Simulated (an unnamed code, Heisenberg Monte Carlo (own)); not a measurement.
## 1 ML Co on Ta(110), 3 substrate layers, relaxed: the spin model worked by hand

The couplings of 1 ML Co on Ta(110), 3 substrate layers, relaxed come from one DFT run. What ordering temperature do they give in mean field, and can the program's values be reproduced by hand?

Main program and level: unnamed code; LDA; plane-wave spin-polarised DFT, collinear, PAW, exchange couplings from one run's states; PAW set soft_1.

In doubt: couplings from runs with rigid moments are approximate, which bears on exchange couplings and what follows from them.

### 1. The structure

The cell holds 4 atoms: 3 Ta and 1 Co. Its edges and angles: a = 2.860 Å, b = 2.860 Å, c = 20.781 Å, α = 90.0°, β = 90.0°, γ = 109.5°. Relaxed from a cell built as: pseudomorphic film on a typed substrate lattice, hard-sphere layer spacings, unrelaxed, 14 A of vacuum. Vacuum lies along c.

As a file:

```cif
data_structure
_symmetry_space_group_name_H-M 'P 1'
_symmetry_Int_Tables_number 1
_cell_length_a 2.8601
_cell_length_b 2.8601
_cell_length_c 20.7814
_cell_angle_alpha 90.000
_cell_angle_beta 90.000
_cell_angle_gamma 109.471
_cell_volume 160.27
loop_
_atom_site_label
_atom_site_type_symbol
_atom_site_fract_x
_atom_site_fract_y
_atom_site_fract_z
_atom_site_occupancy
Ta1 Ta 0.00000 0.00000 0.34892 1
Ta2 Ta 0.50000 0.50000 0.45283 1
Ta3 Ta 0.00000 0.00000 0.56362 1
Co4 Co 0.50000 0.50000 0.64542 1
```

### 2. What the run gave

input.yaml

```yaml
crystal:
  lattice:
    - [1.65128, -2.335263, 0.0]
    - [1.65128, 2.335263, 0.0]
    - [0.0, 0.0, 20.781436]
  atoms:
    - { symbol: Ta, position: [0.0, 0.0, 0.34892156] }
    - { symbol: Ta, position: [0.5, 0.5, 0.45283303] }
    - { symbol: Ta, position: [0.0, 0.0, 0.56361796] }
    - { symbol: Co, position: [0.5, 0.5, 0.64542345], spin: 0.6 }
magnetization:
  spin_polarized: true
kpoints:
  mp_grid: { grid: [12, 12, 1] }
  band_path:
    path:
      - [0.0, 0.0, 0.0]
      - [0.5, -0.5, 0.0]
      - [0.6250000459, -0.3749999541, 0.0]
      - [0.3749999541, 0.3749999541, 0.0]
      - [0.0, 0.0, 0.0]
      - [0.5, 0.0, 0.0]
    npoints: 11
hamiltonian:
  xc: lda
  pseudopotentials: { kind: paw, paw: { folder: soft_1 }, xc_functional: pbe }
scf:
  occupations: { method: fermi_dirac, width: 0.15 }
  lower_state_search: "off"
output:
  write_bands: true
  eigenstates:
    nscf_kmesh: { grid: [18, 18, 1] }
    top_band: c42
    exchange_couplings: { magnetic: [{ species: Co }] }
checkpoint:
  read: ground.run
```

The run is started by

```
> dft run input.yaml --threads 4 --pin off --max-ram 8192MiB --backend cpu --events-out ev --progress --plain --runs-dir out
```

Numbers of over 12 decimals in the logs are rounded to 6 here.

The program printed:

```text
[...]
k-point 0 ↑: bands = [... 24 lower, 3.4475, 3.7295, 4.1751, 4.3459, 5.0684, 5.3531, 5.7225, 6.0211, ... 3 higher]
  k-point 1 ↑: bands = [... 24 lower, 3.4574, 3.6865, 4.2264, 4.3016, 5.0584, 5.3551, 5.5525, 5.9164, ... 3 higher]
  k-point 2 ↑: bands = [... 24 lower, 3.4749, 3.7064, 4.1834, 4.2595, 4.8451, 5.0091, 5.4952, 5.9005, ... 3 higher]
  k-point 42 ↓: bands = [... 24 lower, 3.8584, 4.8114, 4.9514, 5.3204, 6.4212, 6.9145, 6.9394, 7.9231, ... 3 higher]
[key lines of the parts left out:]
SCF converged after 3 iterations
Magnetization: 0.6741 μB (28.3370 up, 27.6630 down)
Free energy (F): -34110.280958 eV
Fermi energy:    4.728032 eV
```

The job ended after 4.9 min (4 threads of Arm Neoverse V2, shared host; peak memory 1.8 GiB; 19 min of CPU time).

This run about the ferromagnetic state, at constrained moments, gave the couplings below. The convention is E = −Σ J_ij e_i·e_j over ordered pairs of unit vectors, so every pair counts twice and J > 0 favours parallel moments. The Co atoms that carry the moments see the same couplings, so one of them stands for all; s is +1 for neighbours whose moment is parallel in this state and −1 for opposed ones.

| distance (Å) | neighbours z | s | J (meV) |
| --- | --- | --- | --- |
| 2.86 | 4 | +1 | 0.92 |
| 3.30 | 2 | +1 | 0.891 |
| 4.67 | 2 | +1 | 1.19 |
| 5.48 | 4 | +1 | 0.113 |
| 5.72 | 4 | +1 | 0.321 |
| 6.61 | 2 | +1 | 0.0421 |
| 7.20 | 4 | +1 | 0.101 |
| 8.09 | 4 | +1 | 0.0886 |
| 8.58 | 4 | +1 | 0.015 |
| 8.58 | 4 | +1 | -0.0855 |

Shells beyond 8.58 Å are left out: from this cut on the running sum stays, over the next shells, within 2.5 % of the sum out to 9.3 Å, so closeness to the program's value is partly built in; the exercise shows the formula.

### 3. Mean-field temperature

In mean field each spin sees h = 2 J₀ m along its own direction, with J₀ = Σ z s J (the 2 comes from counting each pair twice). For classical unit spins m = coth x − 1/x with x = h/k_BT, which is x/3 for small x, so order sets in at k_BT = 2 J₀/3.

| distance (Å) | z × s × J | term (meV) | running J₀ (meV) | 2 J₀/3k_B (K) |
| --- | --- | --- | --- | --- |
| 2.86 | 4 × (+1) × (0.92) | 3.68 | 3.68 | 28.5 |
| 3.30 | 2 × (+1) × (0.891) | 1.78 | 5.46 | 42.3 |
| 4.67 | 2 × (+1) × (1.19) | 2.38 | 7.84 | 60.7 |
| 5.48 | 4 × (+1) × (0.113) | 0.452 | 8.29 | 64.2 |
| 5.72 | 4 × (+1) × (0.321) | 1.28 | 9.58 | 74.1 |
| 6.61 | 2 × (+1) × (0.0421) | 0.0842 | 9.66 | 74.8 |
| 7.20 | 4 × (+1) × (0.101) | 0.404 | 10.1 | 77.9 |
| 8.09 | 4 × (+1) × (0.0886) | 0.354 | 10.4 | 80.6 |
| 8.58 | 4 × (+1) × (0.015) | 0.06 | 10.5 | 81.1 |
| 8.58 | 4 × (+1) × (-0.0855) | -0.342 | 10.1 | 78.4 |

With k_B = 0.08617 meV/K: T = 2 × 10.14 / (3 × 0.08617) = 78.4 K. The program, summing all shells, gives 76.6 K.

### 4. A magnon energy

A small precession e_i ∝ exp(iq·R_i) about the ferromagnet obeys ħω(q) = (2g/μ)[J(0) − J(q)], without damping, with g = 2, μ = 0.6709 the moment in Bohr magnetons that a rotation carries, and J(q) = Σ J cos(q·R). At the point S, q = (0.500, 0.000, 0.000) in fractions of the reciprocal vectors:

| distance (Å) | z | Σ cos(q·R) | (z − Σ cos) × J (meV) |
| --- | --- | --- | --- |
| 2.86 | 4 | 0.00 | 3.68 |
| 3.30 | 2 | -2.00 | 3.56 |
| 4.67 | 2 | -2.00 | 4.76 |
| 5.48 | 4 | 0.00 | 0.452 |
| 5.72 | 4 | 4.00 | 0 |
| 6.61 | 2 | 2.00 | 0 |
| 7.20 | 4 | 0.00 | 0.404 |
| 8.09 | 4 | -4.00 | 0.709 |
| 8.58 | 4 | 0.00 | 0.06 |
| 8.58 | 4 | 0.00 | -0.342 |

The sum is 13.3 meV, so ħω = 4 × 13.29 / 0.6709 = 79.2 meV. The program's branch has 78.2 meV there.

### 5. Summary of results

```json
{
  "J₀ from the table": "10.1 meV",
  "mean-field temperature by hand": "78.4 K",
  "mean-field temperature of the program": "76.6 K",
  "magnon at S, by hand and by the program": "79.2 and 78.2 meV"
}
```

What this shows: The table gives J₀ = 10.1 meV and a mean-field temperature of 78.4 K, 2.4 % from the program's value. Summed by distance, the neighbours at 2.86 Å support the order most, with 3.68 meV.

**Limits.** Isotropic couplings in fewer than three dimensions give no order above 0 K, so the mean-field number is a scale of the couplings and no transition. In sibling runs with other settings (the kind of rotation and strain; 1 of 6 at rigid moments) the mean-field temperature, where this order stays the lowest by its couplings, runs from 66.4 to 98.2 K. This exercise is set only for crystals whose listed pairs give the program's mean-field value within 4 %, so that agreement is no test of the method. Temperatures are for classical spins of fixed length. Moments collapsed or turned in other starts, so a Heisenberg model is a rough guide here. The program's own search for lower states was off in the run that this rests on.

[Logs and program files are shortened in this print: banners, set-up blocks, solver, clock and traceback lines can be left out without a mark of their own.]

[Logs are printed without paths, hosts, clocks, repeated set-up lines and the standing remarks that a program may print on its own settings, such as how far it seeks lower states.]

[Hosts, paths, dates, database ids (printed as entryN), source tags and the programs' standing remarks are cut or masked in the printed files.]

[Where a cell is said to come from a database of computed structures, the database is the Materials Project.]
